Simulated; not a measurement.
# CdAgCl3 (model cell, started as cubic perovskite with Cd in the octahedra): a soft mode frozen in, part 2 of 3

Wanted: the energy along a soft mode of CdAgCl3 (model cell, started as cubic perovskite with Cd in the octahedra) and the structure at the end.

DFT PBEsol, scalar-relativistic, plane waves, PAW.

So far, highest frequency on the path or at a solved wavevector (cm⁻¹): step 2 (phonons on a q mesh) 336. Also lowest frequency on the path (cm⁻¹): step 2 -126.

The structure was built from a prototype and need not be the compound's stable phase.

**6. Relaxation from the frozen mode**

Starting from the lowest point found, all atoms and the cell are let go, so that strain and other modes of the same symmetry can join in.

input.yaml

```yaml
crystal:
  lattice:
    - [5.0585249677, 5.0585249677, 0.0]
    - [5.0585249677, 0.0, 5.0585249677]
    - [5.0585249677, 0.0, -5.0585249677]
  atoms:
    - { symbol: Ag, position: [0.0, 0.0, 0.0] }
    - { symbol: Ag, position: [0.0, 0.5, 0.5] }
    - { symbol: Cd, position: [0.5, 0.25, 0.75] }
    - { symbol: Cd, position: [0.5, 0.75, 0.25] }
    - { symbol: Cl, position: [0.5, -0.0593058257, -0.0593058257] }
    - { symbol: Cl, position: [0.5, 0.5593058257, 0.5593058257] }
    - { symbol: Cl, position: [0.0, 0.5, 0.0] }
    - { symbol: Cl, position: [0.0, 0.0, 0.5] }
    - { symbol: Cl, position: [0.5, 0.0593058257, 0.4406941743] }
    - { symbol: Cl, position: [0.5, 0.4406941743, 1.0593058257] }
kpoints:
  mp_grid: { grid: [6, 6, 6] }
hamiltonian:
  xc: pbesol
scf:
  occupations: { method: fixed }
output:
  forces: true
  stress: true
  eigenvalues: true
  write_density: true
  write_potential: true
  elf: true
  volumetric_format: npy
relax:
  adjacent_minimum: "off"
  f_tol: 0.002
  max_steps: 120
  cell: { stress_tol: 0.03 }
```

On the command line:

```sh
dft run input.yaml --threads 8 --pin off --max-ram 14336MiB --backend cpu --events-out ev --progress --plain --runs-dir out
```

Numbers of over 12 decimals in the logs are rounded to 6 here.

Log:

```text
[...]
Crystal: 10 atoms, lattice volume = 258.882 Å³
Basis set: ecut = 420 eV, 5029 PW (Γ), exchange–correlation on 96×96×96 points (8 copies of the dense FFT grid, shifted against one another)
Bands: 72, of which v1, the nominal top of the filled ones, is band 60 counted from 1 (59 counted from 0)
Symmetry: 16 space group operations
[...]
k-points: 30 of 216
[...]
SCF iter   1: F=—  HF=-37783.018061 eV  |F-HF|=—  |Δ(HF+E_count)|=         —  Δρ=5.47e-3  dr2=9.62e-2  ethr=1.77e-3  ⟨swp⟩=4.8  Hψ=6915  notcnv=0  defer=291
[...]
SCF iter   7: F=-37782.988860 eV  HF=-37782.988860 eV  |F-HF|=4.28e-8  |Δ(HF+E_count)|=   3.64e-7  Δρ=4.83e-6  dr2=7.00e-8  ethr=8.33e-11  ⟨swp⟩=16.8  Hψ=17268  notcnv=0
SCF 1 converged in 7 iterations: F = -37782.988860 eV  dr2 = 7.00e-8
[...]
relax step   1: F+E_penalty+E_count = -37782.98885957 eV  Δ(F+E_penalty+E_count) = +0.000e0 eV  max|allowed force component| = 6.094e-1 eV/Å  Δτ_max = 0.0000 Å  P = -2.009 GPa  Ω = 258.882 Å³  (7 SCF iters, dr2 threshold 1.00e-7 eV, accepted)
Crystal: 10 atoms, lattice volume = 247.904 Å³
Basis set: ecut = 420 eV, 4893 PW (Γ), exchange–correlation on 96×96×96 points (8 copies of the dense FFT grid, shifted against one another)
[...]
iter 1 solved again at ethr=9.28e-5 eV; its pass at ethr=3.10e-3 eV (dr2=1.11e-1 eV) is discarded
[...]
SCF iter   7: F=-37783.523135 eV  HF=-37783.523135 eV  |F-HF|=1.57e-8  |Δ(HF+E_count)|=   4.59e-7  Δρ=7.34e-6  dr2=1.33e-7  ethr=8.33e-10  ⟨swp⟩=16.9  Hψ=17377  notcnv=0
SCF 2 converged in 7 iterations: F = -37783.523135 eV  dr2 = 1.33e-7
relax step   2: F+E_penalty+E_count = -37783.52313480 eV  Δ(F+E_penalty+E_count) = -5.343e-1 eV  max|allowed force component| = 4.228e-1 eV/Å  Δτ_max = 0.1952 Å  P = -1.449 GPa  Ω = 247.904 Å³  energy of the carried Pulay correction = +1.244e-3 eV  (7 SCF iters, dr2 threshold 1.00e-6 eV, accepted)
Crystal: 10 atoms, lattice volume = 234.857 Å³
Basis set: ecut = 420 eV, 4629 PW (Γ), exchange–correlation on 96×96×96 points (8 copies of the dense FFT grid, shifted against one another)
[...]
SCF iter   7: F=-37783.671616 eV  HF=-37783.671616 eV  |F-HF|=1.28e-9  |Δ(HF+E_count)|=   5.45e-8  Δρ=7.94e-6  dr2=1.60e-7  ethr=8.33e-10  ⟨swp⟩=16.9  Hψ=17245  notcnv=0
SCF 3 converged in 7 iterations: F = -37783.671616 eV  dr2 = 1.60e-7
relax step   3: F+E_penalty+E_count = -37783.67161623 eV  Δ(F+E_penalty+E_count) = -1.485e-1 eV  max|allowed force component| = 3.578e-1 eV/Å  Δτ_max = 0.1944 Å  P = +0.481 GPa  Ω = 234.857 Å³  energy of the carried Pulay correction = +2.795e-3 eV  (7 SCF iters, dr2 threshold 1.00e-6 eV, accepted)
[...]
relax step   4: F+E_penalty+E_count = -37783.68947247 eV  Δ(F+E_penalty+E_count) = -1.786e-2 eV  max|allowed force component| = 2.255e-1 eV/Å  Δτ_max = 0.1028 Å  P = +0.978 GPa  Ω = 234.307 Å³  energy of the carried Pulay correction = +2.862e-3 eV  (6 SCF iters, dr2 threshold 1.00e-6 eV, accepted)
[...]
relax step   5: F+E_penalty+E_count = -37783.71899000 eV  Δ(F+E_penalty+E_count) = -2.952e-2 eV  max|allowed force component| = 4.071e-2 eV/Å  Δτ_max = 0.0350 Å  P = -0.290 GPa  Ω = 239.755 Å³  energy of the carried Pulay correction = +2.203e-3 eV  (6 SCF iters, dr2 threshold 1.00e-6 eV, accepted)
[...]
relax step   6: F+E_penalty+E_count = -37783.72172669 eV  Δ(F+E_penalty+E_count) = -2.737e-3 eV  max|allowed force component| = 1.648e-3 eV/Å  Δτ_max = 0.0094 Å  P = -0.006 GPa  Ω = 238.407 Å³  energy of the carried Pulay correction = +2.365e-3 eV  (5 SCF iters, dr2 threshold 5.75e-7 eV, accepted)
[...]
SCF iter   7: F=-37783.719215 eV  HF=-37783.719215 eV  |F-HF|=0.00e0  |Δ(HF+E_count)|=  2.91e-11  Δρ=2.81e-8  dr2=3.22e-12  ethr=1.00e-12  ⟨swp⟩=13.9  Hψ=12608  notcnv=0
SCF 7 converged in 7 iterations: F = -37783.719215 eV  dr2 = 3.22e-12
relax step   7: F+E_penalty+E_count = -37783.71921496 eV  Δ(F+E_penalty+E_count) = +2.512e-3 eV  max|allowed force component| = 1.721e-3 eV/Å  Δτ_max = 0.0000 Å  P = -0.004 GPa  Ω = 238.407 Å³  stress off target by 2.14e-2 GPa  SCF on the basis re-selected at this cell (its energy is not comparable with the rows above)  (7 SCF iters)
basis re-selected at this cell: Δ(F+E_penalty+E_count) = +2.512e-3 eV, ΔP = +0.002 GPa vs the last step (what re-selecting the basis moved, of the pressure what is left beyond the Pulay correction that the steps carried, after the strain that the cell walked since its last selection, with what the two solves' SCF thresholds leave and, on support functions, any second-order correction that the steps lacked; it is no m [...]
SCF converged after 7 iterations
Free energy (F): -37783.719215 eV
[...]
Internal energy: -37783.719215 eV  (E = F + TS)
E sigma→0 (E₀):  -37783.719215 eV
Fermi energy:    5.250811 eV
[...]
--- Forces (eV/Å), atoms counted from 1 ---
  atom   1  Ag    -0.00000000     0.00000000    -0.00000000
  atom   2  Ag     0.00000000    -0.00000000     0.00000000
  atom   3  Cd     0.00000000     0.00000000     0.00000000
  atom   4  Cd     0.00000000    -0.00000000    -0.00000000
  atom   5  Cl    -0.00172120    -0.00000000     0.00000000
  atom   6  Cl     0.00172120     0.00000000     0.00000000
  atom   7  Cl     0.00000000    -0.00000000    -0.00000000
  atom   8  Cl    -0.00000000     0.00000000     0.00000000
  atom   9  Cl    -0.00000000    -0.00000000     0.00172120
  atom  10  Cl     0.00000000     0.00000000    -0.00172120
  max |Σ_I F_I| component: 1.39e-17 eV/Å
--- Stress (GPa, compression-positive) ---
        0.004646       0.000000      -0.000000
        0.000000      -0.021419      -0.000000
       -0.000000      -0.000000       0.004646
  P = ⅓ Tr σ = -0.0040 GPa (-0.040 kbar)
--- Band table (eV; the first three rows and the last of 30) ---
  k-point 0: bands = [... 56 lower, 4.8213, 5.0236, 5.0236, 5.2508, 7.0603, 8.1716, 8.9124, 11.8273, ... 8 higher]
  k-point 1: bands = [... 56 lower, 4.8659, 4.9663, 5.0072, 5.0998, 7.4953, 8.3102, 8.9559, 11.5349, ... 8 higher]
  k-point 2: bands = [... 56 lower, 4.7457, 4.8352, 4.9606, 4.9808, 8.3418, 8.7588, 9.0529, 10.6003, ... 8 higher]
  k-point 29: bands = [... 56 lower, 4.8645, 4.8645, 4.9098, 4.9098, 8.6879, 9.4806, 10.5391, 10.5770, ... 8 higher]
--- Relaxed structure (6 steps of the walk, 6 accepted, 1 SCFs on fresh bases) ---
  F+E_penalty+E_count = -37783.71921496 eV   max|allowed force component| = 1.721e-3 eV/Å   (the final SCF, on the basis selected at the relaxed cell)
  cell:  # Å, volume = 238.4068 Å³
    - [4.946530, 4.871778, 0]
    - [4.946530, 0, 4.946530]
    - [4.946530, 0, -4.946530]
  atoms:
    - { symbol: Ag, position: [0, 1.3717227745664672e-19, -4.1151683236994294e-19] }
    - { symbol: Ag, position: [0, 0.5, 0.5] }
    - { symbol: Cd, position: [0.5, 0.25, 0.75] }
    - { symbol: Cd, position: [0.5, 0.750000, 0.250000] }
    - { symbol: Cl, position: [0.5, -0.092049, -0.092049] }
    - { symbol: Cl, position: [0.5, 0.592049, 0.592049] }
    - { symbol: Cl, position: [0, 0.5, 0.0] }
    - { symbol: Cl, position: [0, 0.0, 0.5] }
    - { symbol: Cl, position: [0.5, 0.092049, 0.407951] }
    - { symbol: Cl, position: [0.5, 0.407951, 1.092049] }
```

The job ended after 27 s (8 threads of Arm Neoverse V2, shared host; peak memory 1.3 GiB; 3.4 min of CPU time).

The steps of the relaxation:

```
step  energy less that of the first step (eV)  largest force component (eV/Å)  pressure (GPa)  volume (Å³)
   1                                   0.0000                          0.6094           -2.01       258.88
   2                                  -0.5343                          0.4228           -1.45       247.90
   3                                  -0.6828                          0.3578            0.48       234.86
   4                                  -0.7006                          0.2255            0.98       234.31
   5                                  -0.7301                          0.0407           -0.29       239.75
   6                                  -0.7329                          0.0016           -0.01       238.41
  7*                                  -0.7304                          0.0017            0.00       238.41
```

Relaxation steps marked * repeat the geometry before them on a plane-wave basis chosen anew for their cell, so energy and pressure can jump there.

Forces are held to the 16 operations that the run works with; a distortion that breaks them can't arise in this run.

```
conventional cell, symmetrised  before  after  change
                         a (Å)   7.154  6.995  -2.2 %
                         b (Å)   7.154  6.995  -2.2 %
                         c (Å)  10.117  9.744  -3.7 %
              volume (Å³/atom)   25.89  23.84  -7.9 %
```

The atoms that moved most (Å, as changes of fractional coordinates times the final cell):

```
atom      dx     dy      dz  length
Cl10   0.000  0.000  -0.324   0.324
 Cl9   0.000  0.000   0.324   0.324
 Cl5  -0.324  0.000   0.000   0.324
 Cl6   0.324  0.000   0.000   0.324
```

This step gave:

```
pressure          : -0.004042 GPa
gap on the k-mesh : 1.809 eV
volume per atom   : 23.84 Å³
```

Valence density in the ac plane of the conventional cell at fractional y = 0.000, with atoms of Ag and Cd and Cl within 0.2 Å of it. It is the smooth field of the valence electrons, not physical close to the nuclei.

Values in e/Å³, 13 rows by 16 columns, each cell a mean:
```
11  4  0  0  0  0  0  0  0  0  0  0  0  0  2  8
 1  0  0  0  0  0  0  0  0  0  0  0  0  0  0  1
 1  1  0  0  0  0  2  7  9  3  0  0  0  0  1  1
 1  1  0  0  0  0  2 10 13  5  1  0  0  0  1  1
 1  0  0  0  0  0  0  1  1  0  0  0  0  0  0  1
 5  2  0  0  0  0  0  0  0  0  0  0  0  0  1  4
19  6  1  0  0  0  0  0  0  0  0  0  0  0  3 14
 3  1  0  0  0  0  0  0  0  0  0  0  0  0  1  2
 1  1  0  0  0  0  1  2  2  1  0  0  0  0  0  1
 1  2  1  0  0  0  3 12 15  6  1  0  0  0  1  1
 1  1  0  0  0  0  1  4  5  2  0  0  0  0  1  1
 1  0  0  0  0  0  0  0  0  0  0  0  0  0  0  1
15  5  1  0  0  0  0  0  0  0  0  0  0  0  2 12
```
Columns run along a (7.0 Å), rows up along c (9.7 Å), edges of the conventional cell, whose origin can differ from the input's. Atoms in or near the plane, at fractional coordinates: Ag at (0.50, 0.75), Ag at (0.50, 0.25), Cd at (0.00, 0.50), Cd at (0.00, 0.00), Cl at (0.00, 0.75), Cl at (0.00, 0.25).

Electrostatic potential energy in the ac plane of the conventional cell at fractional y = 0.000, with atoms of Ag and Cd and Cl within 0.2 Å of it. With pseudopotentials it is smooth inside the atoms' cores, unlike the true potential.

Values in eV, 13 rows by 16 columns, each cell a mean:
```
-21 -14   0   8   9   9  10  11  11  10   9   9   9   5  -9 -19
 -1   4   8  10  11  10   8   5   4   7  10  11  11   9   6   0
-29 -14   7  11  10   7  -8 -24 -26 -15   2  10  11   9  -5 -26
-35 -22   5  11  10   5 -13 -29 -32 -21   0   9  11   9 -10 -33
 -3   4   9  11  11  10   5  -1  -3   3   8  10  11  10   6  -1
-15  -9   3   9  10  10  10  10  10  10  10  10  10   6  -4 -14
-26 -18  -3   8   9   8   9  11  11  10   8   8   8   3 -14 -23
-10  -4   5   9  10  10  10  10  10  10  10  10  10   8   0  -9
-10   0   9  11  11   9   2  -8 -10  -2   7  10  11  10   5  -7
-36 -26   4  11  10   5 -15 -31 -34 -23  -1   9  11   8 -13 -36
-21  -7   8  11  11   8  -4 -17 -20 -10   5  10  11  10   0 -18
 -4   1   7  10  11  10   9   8   8   9  10  11  10   9   4  -3
-24 -16  -2   8   9   8   9  11  11  10   8   9   9   4 -12 -22
```
Columns run along a (7.0 Å; values clipped at the 3rd and 97th percentile), rows up along c (9.7 Å), edges of the conventional cell, whose origin can differ from the input's. Atoms in or near the plane, at fractional coordinates: Ag at (0.50, 0.75), Ag at (0.50, 0.25), Cd at (0.00, 0.50), Cd at (0.00, 0.00), Cl at (0.00, 0.75), Cl at (0.00, 0.25).

ELF in the ac plane of the conventional cell at fractional y = 0.000, with atoms of Ag and Cd and Cl within 0.2 Å of it. It is the smooth field of the valence electrons, not physical close to the nuclei.

Values, 13 rows by 16 columns, each cell a mean:
```
0.58 0.39 0.17 0.17 0.45 0.62 0.50 0.19 0.11 0.38 0.61 0.54 0.26 0.13 0.31 0.52
0.37 0.31 0.18 0.07 0.11 0.16 0.13 0.14 0.14 0.13 0.15 0.13 0.07 0.12 0.27 0.35
0.71 0.82 0.71 0.26 0.05 0.14 0.35 0.55 0.60 0.44 0.21 0.06 0.11 0.57 0.82 0.77
0.61 0.83 0.78 0.31 0.05 0.17 0.42 0.64 0.69 0.51 0.25 0.07 0.15 0.65 0.85 0.70
0.53 0.48 0.30 0.08 0.06 0.10 0.15 0.22 0.24 0.17 0.11 0.07 0.06 0.21 0.43 0.52
0.43 0.30 0.14 0.13 0.36 0.51 0.39 0.16 0.10 0.29 0.49 0.44 0.20 0.11 0.23 0.39
0.76 0.50 0.21 0.19 0.53 0.70 0.59 0.23 0.14 0.47 0.70 0.63 0.31 0.15 0.39 0.67
0.32 0.23 0.12 0.10 0.27 0.38 0.28 0.12 0.10 0.23 0.37 0.34 0.15 0.09 0.19 0.30
0.67 0.63 0.44 0.13 0.05 0.09 0.19 0.32 0.35 0.25 0.13 0.06 0.06 0.31 0.58 0.67
0.54 0.83 0.81 0.34 0.06 0.18 0.45 0.67 0.73 0.55 0.27 0.08 0.16 0.69 0.86 0.66
0.75 0.78 0.61 0.19 0.04 0.12 0.29 0.46 0.49 0.36 0.17 0.06 0.09 0.46 0.74 0.77
0.29 0.23 0.12 0.08 0.17 0.24 0.17 0.11 0.10 0.14 0.23 0.22 0.11 0.09 0.19 0.27
0.68 0.46 0.20 0.19 0.50 0.67 0.56 0.21 0.12 0.44 0.67 0.60 0.30 0.14 0.35 0.61
```
Columns run along a (7.0 Å), rows up along c (9.7 Å), edges of the conventional cell, whose origin can differ from the input's. Atoms in or near the plane, at fractional coordinates: Ag at (0.50, 0.75), Ag at (0.50, 0.25), Cd at (0.00, 0.50), Cd at (0.00, 0.00), Cl at (0.00, 0.75), Cl at (0.00, 0.25).

The distorted start has space group I4/mcm; the relaxation ends in I4/mcm.

**7. The new phase in its own primitive cell**

The relaxed structure is symmetrised, reduced to its primitive cell and relaxed tightly, as its phonons need.

input.yaml

```yaml
crystal:
  lattice:
    - [-3.4977246043, 3.4977246043, 4.8717778682]
    - [3.4977246043, -3.4977246043, 4.8717778682]
    - [3.4977246043, 3.4977246043, -4.8717778682]
  atoms:
    - { symbol: Ag, position: [0.75, 0.25, 0.5] }
    - { symbol: Ag, position: [0.25, 0.75, 0.5] }
    - { symbol: Cd, position: [0.5, 0.5, 0.0] }
    - { symbol: Cd, position: [0.0, 0.0, 0.0] }
    - { symbol: Cl, position: [0.6579506432, 0.8420493568, 0.5] }
    - { symbol: Cl, position: [0.3420493568, 0.1579506432, 0.5] }
    - { symbol: Cl, position: [0.75, 0.75, 0.0] }
    - { symbol: Cl, position: [0.25, 0.25, 0.0] }
    - { symbol: Cl, position: [0.1579506432, 0.6579506432, 0.8159012864] }
    - { symbol: Cl, position: [0.8420493568, 0.3420493568, 0.1840987136] }
kpoints:
  mp_grid: { grid: [6, 6, 6] }
hamiltonian:
  xc: pbesol
scf:
  occupations: { method: fixed }
output:
  forces: true
  stress: true
  eigenvalues: true
relax:
  adjacent_minimum: "off"
  f_tol: 0.001
  max_steps: 60
  cell: { stress_tol: 0.01 }
```

Log:

```text
[...]
Crystal: 10 atoms, lattice volume = 238.407 Å³
Basis set: ecut = 420 eV, 4653 PW (Γ), exchange–correlation on 96×96×96 points (8 copies of the dense FFT grid, shifted against one another)
Bands: 72, of which v1, the nominal top of the filled ones, is band 60 counted from 1 (59 counted from 0)
Symmetry: 16 space group operations
[...]
k-points: 30 of 216
[...]
- { symbol: Ag, position: [0.250000, 0.75, 0.5] }
    - { symbol: Cd, position: [0.500000, 0.500000, 0] }
    - { symbol: Cd, position: [0, 0, 0] }
    - { symbol: Cl, position: [0.657905, 0.842095, 0.500000] }
    - { symbol: Cl, position: [0.342095, 0.157905, 0.5] }
    - { symbol: Cl, position: [0.750000, 0.750000, 0] }
    - { symbol: Cl, position: [0.250000, 0.250000, 0] }
    - { symbol: Cl, position: [0.157905, 0.657905, 0.815811] }
    - { symbol: Cl, position: [0.842095, 0.342095, 0.184189] }
[key lines of the parts left out:]
SCF converged after 4 iterations
Free energy (F): -37783.719222 eV
Fermi energy:    5.250097 eV
P = ⅓ Tr σ = -0.0019 GPa (-0.019 kbar)
```

Run time: 18 s. Hardware: 8 threads; peak memory 1.2 GiB; 2.3 min of CPU time.

Little changed from the start: no atom moved by 0.005 Å and no cell edge by 0.1 %.

This step gave:

| Quantity | Value |
| --- | --- |
| pressure | -0.001943 GPa |
| gap on the k-mesh | 1.810 eV |
| direct gap on mesh | 1.810 eV |

The largest force component left is 0.092 meV/Å and the pressure is -0.002 GPa, within the tolerances set. The cell now holds 23.84 Å³/atom.

(Part 2 of 3 ends here.)

[Logs are printed without paths, hosts, clocks, repeated set-up lines and the standing remarks that a program may print on its own settings, such as how far it seeks lower states.]

[Hosts, paths, dates, database ids (printed as entryN), source tags and the programs' standing remarks are cut or masked in the printed files.]
